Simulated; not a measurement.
Planning a GW calculation on SnTe (puckered monolayer (GeS type)).

The cell holds 4 atoms: 2 Sn and 2 Te. Its edges and angles: a = 4.559 Å, b = 4.562 Å, c = 29.500 Å, α = 90.0°, β = 90.0°, γ = 90.0°. Vacuum lies along c.

```xyz
4
Lattice="4.5594 0.0000 0.0000 0.0000 4.5617 0.0000 0.0000 0.0000 29.5000" Properties=species:S:1:pos:R:3
Sn    0.2522    0.0000   16.0839
Te    2.4835    2.2808   16.3288
Sn    2.5319    2.2808   13.4161
Te    0.2037    0.0000   13.1712
```

The structure was relaxed with PBE. The runs that relaxed it are not among those shown. Spin-orbit coupling is left out unless a run names it. PAW set soft_2, made with PBE.

Runs so far (start PBE, default PAW files, 6×6×1 mesh). Times are wall times on 1 × NVIDIA H100 80GB HBM3 (shared by 6 runs) with 3 threads of AMD EPYC 7R13 (Zen 3), shared host, good to a factor of about two.

| bands summed | cutoff (eV) | gap on the mesh (eV) | time |
| --- | --- | --- | --- |
| 294 | 33 | 1.455 | 53 s |
| 777 | 66 | 1.551 | 2.1 min |

**Question.** What should the next rung give, with 1637 bands and screening to 110 eV, and where is the limit?

The error falls about as one over the bands when the cutoff rises with them. A line through the two highest rungs given predicts 1.581 eV; the run gave 1.605 eV, a miss of 0.023 eV, so the law fails here: the steps don't follow it yet. The two highest rungs put the limit near 1.654 eV, the pair below near 1.609 eV; neither can be trusted until a further rung is run.

Gaps are over the mesh's points; an edge off the mesh would be missed. Limits: not at the basis limit; coarse mesh for a sheet; no spin-orbit coupling.

[Paths, hosts, dates, memory and timing lines, banners, echoed tables and standing remarks are left out of the program output.]

[Logs are printed without paths, hosts, clocks, repeated set-up lines and the standing remarks that a program may print on its own settings, such as how far it seeks lower states.]

[Runs of the session that timed out or met a known fault of the program may be left out.]

[Cells called generated may have been cut or substituted from an entry of the Crystallography Open Database or the Materials Project.]

[Hosts, paths, dates, database ids (printed as entryN), source tags and the programs' standing remarks are cut or masked in the printed files.]
